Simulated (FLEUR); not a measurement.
# Magnetic state of Mn3PdN from several starts

Aim: find out whether Mn3PdN carries moments, and which collinear order costs least.

Program: FLEUR MaX-R8.1. Level of theory: LDA (von Barth-Hedin); all-electron FLAPW, Dirac cores, scalar-relativistic bands. Results are calculated unless marked as measured.

## (1) Set-up

It takes space group Pm-3m (No. 221, cubic). The conventional cell has a = 3.979 Å, b = 3.979 Å, c = 3.979 Å, α = 90.00°, β = 90.00°, γ = 90.00°. Mn has 2 N at 1.99 Å nearest. Pd has 12 Mn at 2.81 Å nearest. Nearest to N lie 6 Mn at 1.99 Å. Farther neighbours and most contacts between anions are not listed.

Structure file:

```cif
data_structure
_symmetry_space_group_name_H-M 'Pm-3m'
_symmetry_Int_Tables_number 221
_cell_length_a 3.9790
_cell_length_b 3.9790
_cell_length_c 3.9790
_cell_angle_alpha 90.000
_cell_angle_beta 90.000
_cell_angle_gamma 90.000
_cell_volume 63.00
loop_
_atom_site_label
_atom_site_type_symbol
_atom_site_symmetry_multiplicity
_atom_site_Wyckoff_symbol
_atom_site_fract_x
_atom_site_fract_y
_atom_site_fract_z
_atom_site_occupancy
Mn1 Mn 3 c 0.00000 0.50000 0.50000 1
Pd1 Pd 1 a 0.00000 0.00000 0.00000 1
N1 N 1 b 0.50000 0.50000 0.50000 1
```

## (2) Order 1, typed as ferro +++

The parallel start is the test of whether parallel moments hold.

inpgen writes inp.xml from crystal.txt; cutoffs, mixing, functional, smearing and local orbitals are then set in the file. The k list default-1 (kpts.xml, not shown) is a Γ-centred 8×8×8 mesh; where the ranks do not divide the number of points, some are split in two of half the weight.

inp.xml reads:

```
<?xml version="1.0" encoding="UTF-8" standalone="no"?>
<fleurInput fleurInputVersion="0.39">
   <comment>
      Mn3PdN
   </comment>
   <calculationSetup>
      <cutoffs Kmax="5.28" Gmax="15.8" GmaxXC="15.8" numbands="0"/>
      <scfLoop itmax="90" minDistance="0.00002" maxIterBroyd="15" imix="Anderson" alpha="0.05" precondParam="0.0" spinf="2.0" sdNocoIR="T"/>
      <coreElectrons ctail="T" frcor="F" kcrel="0" coretail_lmax="0"/>
      <xcFunctional name="bh" relativisticCorrections="F"/>
      <magnetism jspins="2"/>
      <soc l_soc="F" theta="0.0" phi="0.0" spav="F"/>
      <expertModes spex="0" secvar="F"/>
      <geometryOptimization l_f="F" forcealpha="1.0" forcemix="BFGS" epsdisp="0.00001" epsforce="0.00001"/>
      <ldaU l_linMix="F" mixParam="0.05" spinf="1.0"/>
   </calculationSetup>
   <cell>
      <bzIntegration valenceElectrons="66.0" mode="gauss" fermiSmearingEnergy="0.00183747">
         <kPointListSelection listName="default-1"/>
         <xi:include xmlns:xi="http://www.w3.org/2001/XInclude" href="kpts.xml"> </xi:include>
      </bzIntegration>
      <xi:include xmlns:xi="http://www.w3.org/2001/XInclude" href="sym.xml"> </xi:include>
      <bulkLattice scale="1.0">
         <bravaisMatrix>
            <row-1>    7.5192202497834000     0.0000000000000000     0.0000000000000000</row-1>
            <row-2>    0.0000000000000000     7.5192202497834000     0.0000000000000000</row-2>
            <row-3>    0.0000000000000000     0.0000000000000000     7.5192202497834000</row-3>
         </bravaisMatrix>
      </bulkLattice>
   </cell>
   <atomSpecies>
      <species name="Manganese 3.500" element="Mn" atomicNumber="25">
         <mtSphere radius="2.34" gridPoints="773" logIncrement="0.016"/>
         <atomicCutoffs lmax="8" lnonsphr="6"/>
         <electronConfig flipSpins="F">
            <coreConfig>(1s1/2) (2s1/2) (2p1/2) (2p3/2)</coreConfig>
            <valenceConfig>(3s1/2) (3p1/2) (3p3/2) (4s1/2) (3d3/2) (3d5/2)</valenceConfig>
            <stateOccupation state="(3d3/2)" spinUp="1.25" spinDown="0.75"/>
            <stateOccupation state="(3d5/2)" spinUp="3.0" spinDown="0.0"/>
         </electronConfig>
         <energyParameters s="4" p="4" d="3" f="4"/>
         <lo type="SCLO" l="0" n="3" eDeriv="0"/>
         <lo type="SCLO" l="1" n="3" eDeriv="0"/>
      </species>
      <species name="Palladium (Pd)" element="Pd" atomicNumber="46">
         <mtSphere radius="2.8" gridPoints="925" logIncrement="0.014"/>
         <atomicCutoffs lmax="10" lnonsphr="8"/>
         <electronConfig flipSpins="F">
            <coreConfig>(1s1/2) (2s1/2) (2p1/2) (2p3/2) (3s1/2) (3p1/2) (3p3/2) (4s1/2) (3d3/2) (3d5/2)</coreConfig>
            <valenceConfig>(4p1/2) (4p3/2) (5s1/2) (4d3/2) (4d5/2)</valenceConfig>
            <stateOccupation state="(5s1/2)" spinUp="0.500000" spinDown="0.500000"/>
            <stateOccupation state="(4d3/2)" spinUp="1.800000" spinDown="1.800000"/>
            <stateOccupation state="(4d5/2)" spinUp="2.700000" spinDown="2.700000"/>
         </electronConfig>
         <energyParameters s="5" p="5" d="4" f="4"/>
         <lo type="SCLO" l="1" n="4" eDeriv="0"/>
      </species>
      <species name="Nitrogen (N)" element="N" atomicNumber="7">
         <mtSphere radius="1.32" gridPoints="437" logIncrement="0.024"/>
         <atomicCutoffs lmax="6" lnonsphr="4"/>
         <electronConfig flipSpins="F">
            <coreConfig>(1s1/2)</coreConfig>
            <valenceConfig>(2s1/2) (2p1/2) (2p3/2)</valenceConfig>
            <stateOccupation state="(2p1/2)" spinUp="0.500000" spinDown="0.500000"/>
            <stateOccupation state="(2p3/2)" spinUp="1.000000" spinDown="1.000000"/>
         </electronConfig>
         <energyParameters s="2" p="2" d="3" f="4"/>
      </species>
   </atomSpecies>
   <atomGroups>
      <atomGroup species="Manganese 3.500">
         <relPos label="                   1">.0000000000 1.000/2.000 1.000/2.000</relPos>
         <relPos label="                   2">1.000/2.000 .0000000000 1.000/2.000</relPos>
         <relPos label="                   3">1.000/2.000 1.000/2.000 .0000000000</relPos>
         <force calculate="T" relaxXYZ="TTT"/>
      </atomGroup>
      <atomGroup species="Palladium (Pd)">
         <relPos label="                   4">.0000000000 .0000000000 .0000000000</relPos>
         <force calculate="T" relaxXYZ="TTT"/>
      </atomGroup>
      <atomGroup species="Nitrogen (N)">
         <relPos label="                   5">1.000/2.000 1.000/2.000 1.000/2.000</relPos>
         <force calculate="T" relaxXYZ="TTT"/>
      </atomGroup>
   </atomGroups>
   <output dos="F" band="F" slice="F">
      <bandDOS minEnergy="-.5*Htr" maxEnergy="0.5*Htr" sigma="0.015" storeEVData="T"/>
      <plotting iplot="0" polar="F">
         <plot TwoD="T" vec1="  1.0  0.0  0.0" vec2="  0.0  1.0  0.0" vec3="  0.0  0.0  1.0" zero="  0.0  0.0  0.0" file="plot"/>
      </plotting>
      <moessbauerParams electricFieldGradient="F" isomerShift="F" coreHyperfine="F" valenceHyperfine="F"/>
   </output>
</fleurInput>
```

crystal.txt reads:

```
Mn3PdN
&input film=F cartesian=F /
3.97900000000  0.00000000000  0.00000000000
0.00000000000  3.97900000000  0.00000000000
0.00000000000  0.00000000000  3.97900000000
1.8897261246
1.0 1.0 1.0

5
25 0.00000000000  0.50000000000  0.50000000000 : 3.500
25 0.50000000000  0.00000000000  0.50000000000 : 3.500
25 0.50000000000  0.50000000000  0.00000000000 : 3.500
46 0.00000000000  0.00000000000  0.00000000000
7 0.50000000000  0.50000000000  0.50000000000

&kpt div1=8 div2=8 div3=8 gamma=T /
```

Launch:

```
> OMP_NUM_THREADS=1 inpgen -f crystal.txt > inpgen.log  # inp.xml is then edited as shown
> OMP_NUM_THREADS=1 mpirun -n 4 fleur_MPI > fleur.log
```

The program printed:

```text
Welcome to FLEUR        (www.flapw.de)
      MaX-Release 8.1          (www.max-centre.eu)

 ========== k-point set info ==========
 Selected k-point list: default-1
 k-point list type: mesh
 0 x 0 x 0
 Number of k points: 36

 ------------Calculation Setup---------------------------
 Number of MPI-tasks      :            4
 Number of PE/node        :            4
 Number of OMP-threads    :            1
 k-points in parallel     :            4
 pe's per k-point         :            1
 No of k-point loops      :            9
 Eigenvalue solver        :       lapack
 Number of basis functions:         1104
 Approximate size of matrices (H+S) per k-point:         0.018 GB
 --------------------------------------------------------
 Iteration:     1   Distance:      33.95164790 me/bohr^3
 Iteration:     2   Distance:      18.59165488 me/bohr^3
 Iteration:     3   Distance:      13.89473265 me/bohr^3
 Iteration:     4   Distance:       8.37500874 me/bohr^3
 Iteration:     5   Distance:       7.02711092 me/bohr^3
 Iteration:     6   Distance:       5.87741051 me/bohr^3
 Iteration:     7   Distance:       4.19327978 me/bohr^3
 Iteration:     8   Distance:       3.59179219 me/bohr^3
 Iteration:     9   Distance:       3.45749176 me/bohr^3
 Iteration:    10   Distance:       1.81801930 me/bohr^3
 Iteration:    11   Distance:       1.74012527 me/bohr^3
 Iteration:    12   Distance:       0.92422517 me/bohr^3
 Iteration:    13   Distance:       0.68600004 me/bohr^3
 Iteration:    14   Distance:       0.26318836 me/bohr^3
 Iteration:    15   Distance:       0.22319119 me/bohr^3
 Iteration:    16   Distance:       0.20911504 me/bohr^3
 Iteration:    17   Distance:       0.17292964 me/bohr^3
 Iteration:    18   Distance:       0.05941240 me/bohr^3
 Iteration:    19   Distance:       0.03795392 me/bohr^3
 Iteration:    20   Distance:       0.02715535 me/bohr^3
 Iteration:    21   Distance:       0.00573067 me/bohr^3
 Iteration:    22   Distance:       0.00367646 me/bohr^3
 Iteration:    23   Distance:       0.00291991 me/bohr^3
 Iteration:    24   Distance:       0.00073144 me/bohr^3
 Iteration:    25   Distance:       0.00050331 me/bohr^3
 Iteration:    26   Distance:       0.00016759 me/bohr^3
 Iteration:    27   Distance:       0.00007879 me/bohr^3
 Iteration:    28   Distance:       0.00002852 me/bohr^3
 Iteration:    29   Distance:       0.00001160 me/bohr^3

 ********************************************************************
 Run finished successfully
 Stop message:
   all done
 ********************************************************************

--- out.xml (last complete iteration) ---
<iteration numberForCurrentRun="   29" overallNumber="   29">
         [... left out ...]
         <FermiEnergy value="1.2285521780" units="Htr"/>
         <valenceDensity>
            <mtCharges spin="1">
               <mtCharge atomType="1" total="8.3437489" s="1.1549718" p="3.1733204" d="3.9820951" f="0.0250118"/>
               <mtCharge atomType="2" total="8.0640425" s="0.2651804" p="3.2410733" d="4.5167910" f="0.0287274"/>
               <mtCharge atomType="3" total="1.4455747" s="0.4889792" p="0.9475257" d="0.0080816" f="0.0008607"/>
            </mtCharges>
            <mtCharges spin="2">
               <mtCharge atomType="1" total="5.4517564" s="1.1486521" p="3.1733824" d="1.0988689" f="0.0226805"/>
               <mtCharge atomType="2" total="7.6896179" s="0.3167580" p="3.3045128" d="4.0505804" f="0.0132825"/>
               <mtCharge atomType="3" total="1.5301694" s="0.4969753" p="1.0272126" d="0.0056451" f="0.0002928"/>
            </mtCharges>
            <spinDependentCharge spin="1" total="37.5449864" interstitial="3.0041225" mtSpheres="34.5408639"/>
            <spinDependentCharge spin="2" total="28.4550135" interstitial="2.8799569" mtSpheres="25.5750566"/>
            <totalCharge value="65.9999999085"/>
         </valenceDensity>
         [... left out ...]
         <allElectronCharges>
            <spinDependentCharge spin="1" total="68.5449864" interstitial="3.0042682" mtSpheres="65.5407182"/>
            <spinDependentCharge spin="2" total="59.4550135" interstitial="2.8801050" mtSpheres="56.5749085"/>
            <totalCharge value="127.9999998908"/>
         </allElectronCharges>
         <magneticMomentsInMTSpheres units="muBohr">
            <globalMagMoment atomType="1" vec="0.00000   0.00000   2.89199"/>
            <localMagMoment atomType="1" vec="0.00000   0.00000   2.89199"/>
            <globalMagMoment atomType="2" vec="0.00000   0.00000   0.37443"/>
            <localMagMoment atomType="2" vec="0.00000   0.00000   0.37443"/>
            <globalMagMoment atomType="3" vec="0.00000   0.00000  -0.08459"/>
            <localMagMoment atomType="3" vec="0.00000   0.00000  -0.08459"/>
         </magneticMomentsInMTSpheres>
         <moessbauerParams unitsHFF="kG" unitsIS="e/bohr^3" unitsEFG="Htr/bohr^2">
         </moessbauerParams>
         <totalEnergy value="    -8568.5620151626" units="Htr">
            <sumOfEigenvalues value="    -4935.5955947232">
               <coreElectrons value="-4952.2853935848"/>
               <valenceElectrons value="16.6897988616"/>
            </sumOfEigenvalues>
            <densityCoulombPotentialIntegral value="-13370.4014305568"/>
            <densityEffectivePotentialIntegral value="-13765.0038750641"/>
            <chargeDenXCDenIntegral value="-298.5088199999"/>
            <FockExchangeEnergyValence value="0.0000000000"/>
            <FockExchangeEnergyCore value="0.0000000000"/>
            <atomTypeDependentContributions atomType="1">
               <electronNucleiInteractionDifferentMTs value="4137.4168621904"/>
               <MadelungTerm value="-65.0148585928"/>
            </atomTypeDependentContributions>
            <atomTypeDependentContributions atomType="2">
               <electronNucleiInteractionDifferentMTs value="6110.6454938395"/>
               <MadelungTerm value="-32.2836528884"/>
            </atomTypeDependentContributions>
            <atomTypeDependentContributions atomType="3">
               <electronNucleiInteractionDifferentMTs value="60.3850437511"/>
               <MadelungTerm value="-8.5148489628"/>
            </atomTypeDependentContributions>
            <tkbTimesEntropy value="0.0000000000"/>
            <freeEnergy value="-8568.5620151626"/>
            <extrapolationTo0K value="-8568.5620151626"/>
         </totalEnergy>
         <densityConvergence units="me/bohr^3">
            <chargeDensity spin="1" distance="0.0000058937"/>
            <chargeDensity spin="2" distance="0.0000060885"/>
            <overallChargeDensity distance="0.0000030219"/>
            <spinDensity distance="0.0000115965"/>
         </densityConvergence>
      </iteration>
```

It took 4.9 min on 4 MPI ranks of Arm Neoverse V2, shared host; peak memory 0.47 GiB; 19 min of CPU time.

Spin moment in the muffin-tin sphere by atom:

| atom | spin moment in the muffin-tin sphere (μB) |
| --- | --- |
| Mn1 | 2.89 |
| Mn2 | 2.89 |
| Mn3 | 2.89 |
| Pd4 | 0.37 |
| N5 | -0.08 |

Read from the output:

- free energy: -233162.4506 eV
- program's band gap on this mesh (in a metal only a level spacing): 0 eV
- magnetization: 9.09 μB
- final state: ferromagnetic, with opposed induced moments

After 29 cycles the largest moment stands at 2.89 μB.

## (3) Order 2, typed as ferri ++-

An opposed order shows whether neighbours prefer unlike signs.

inp.xml: that of step 2 with these lines changed.

```diff
@@ -44,2 +44,15 @@
       </species>
+      <species name="Manganese -3.500" element="Mn" atomicNumber="25">
+         <mtSphere radius="2.34" gridPoints="773" logIncrement="0.016"/>
+         <atomicCutoffs lmax="8" lnonsphr="6"/>
+         <electronConfig flipSpins="F">
+            <coreConfig>(1s1/2) (2s1/2) (2p1/2) (2p3/2)</coreConfig>
+            <valenceConfig>(3s1/2) (3p1/2) (3p3/2) (4s1/2) (3d3/2) (3d5/2)</valenceConfig>
+            <stateOccupation state="(3d3/2)" spinUp="0.75" spinDown="1.25"/>
+            <stateOccupation state="(3d5/2)" spinUp="0.0" spinDown="3.0"/>
+         </electronConfig>
+         <energyParameters s="4" p="4" d="3" f="4"/>
+         <lo type="SCLO" l="0" n="3" eDeriv="0"/>
+         <lo type="SCLO" l="1" n="3" eDeriv="0"/>
+      </species>
       <species name="Palladium (Pd)" element="Pd" atomicNumber="46">
@@ -73,2 +86,5 @@
          <relPos label="                   2">1.000/2.000 .0000000000 1.000/2.000</relPos>
+         <force calculate="T" relaxXYZ="TTT"/>
+      </atomGroup>
+      <atomGroup species="Manganese -3.500">
          <relPos label="                   3">1.000/2.000 1.000/2.000 .0000000000</relPos>
```

crystal.txt: that of step 2 with these lines changed.

```diff
@@ -11,3 +11,3 @@
 25 0.50000000000  0.00000000000  0.50000000000 : 3.500
-25 0.50000000000  0.50000000000  0.00000000000 : 3.500
+25 0.50000000000  0.50000000000  0.00000000000 : -3.500
 46 0.00000000000  0.00000000000  0.00000000000
```

The program printed:

```text
[banner, memory and clock lines left out]
Welcome to FLEUR        (www.flapw.de)
      MaX-Release 8.1          (www.max-centre.eu)

 ========== k-point set info ==========
 Selected k-point list: default-1
 k-point list type: mesh
 0 x 0 x 0
 Number of k points: 76

 [... set-up left out ...]
 Iteration:     1   Distance:      31.10490765 me/bohr^3
 Iteration:     2   Distance:      18.22735623 me/bohr^3
 Iteration:     3   Distance:      13.20981782 me/bohr^3
 Iteration:     4   Distance:       7.30108640 me/bohr^3
 Iteration:     5   Distance:       6.23764159 me/bohr^3
 Iteration:     6   Distance:       7.14216148 me/bohr^3
 Iteration:     7   Distance:       4.67900983 me/bohr^3
 Iteration:     8   Distance:       2.87644123 me/bohr^3
[... lines left out ...]
 Iteration:    21   Distance:       0.01835540 me/bohr^3
 Iteration:    22   Distance:       0.01623006 me/bohr^3
 Iteration:    23   Distance:       0.00747897 me/bohr^3
 Iteration:    24   Distance:       0.00286699 me/bohr^3
 Iteration:    25   Distance:       0.00166223 me/bohr^3
 Iteration:    26   Distance:       0.00036216 me/bohr^3

--- out.xml (last complete iteration) ---
<iteration numberForCurrentRun="   26" overallNumber="   26">
         [... left out ...]
         <FermiEnergy value="1.2303510917" units="Htr"/>
         [... left out ...]
         <magneticMomentsInMTSpheres units="muBohr">
            <globalMagMoment atomType="1" vec="0.00000   0.00000   2.89093"/>
            <globalMagMoment atomType="2" vec="0.00000   0.00000  -3.08245"/>
            <globalMagMoment atomType="3" vec="0.00000   0.00000   0.09827"/>
            <globalMagMoment atomType="4" vec="0.00000   0.00000  -0.01190"/>
         </magneticMomentsInMTSpheres>
         [... left out ...]
         <totalEnergy value="    -8568.5733285417" units="Htr">
            <sumOfEigenvalues value="    -4936.4258633585">
               <coreElectrons value="-4952.7224849473"/>
               <valenceElectrons value="16.2966215888"/>
            </sumOfEigenvalues>
         [... left out ...]
            <freeEnergy value="-8568.5733285417"/>
            <extrapolationTo0K value="-8568.5733285417"/>
         </totalEnergy>
         <densityConvergence units="me/bohr^3">
            <chargeDensity spin="1" distance="0.0002389354"/>
            <chargeDensity spin="2" distance="0.0001949137"/>
            <overallChargeDensity distance="0.0003621644"/>
            <spinDensity distance="0.0002428989"/>
         </densityConvergence>
      </iteration>
```

Elapsed: 9.5 min, on 4 MPI ranks; peak memory 0.56 GiB.

The run was cut off at its time limit.

After 26 cycles the density distance stands at 3.6e-4 me/bohr³, still falling.

(Continued in part 2 of 3.)

[Logs and program files are shortened in this print: banners, set-up blocks, solver, clock and traceback lines can be left out without a mark of their own.]

[Logs are printed without paths, hosts, clocks, repeated set-up lines and the standing remarks that a program may print on its own settings, such as how far it seeks lower states.]

[Hosts, paths, dates, database ids (printed as entryN), source tags and the programs' standing remarks are cut or masked in the printed files.]

[Where a cell is said to come from a database of computed structures, the database is the Materials Project.]
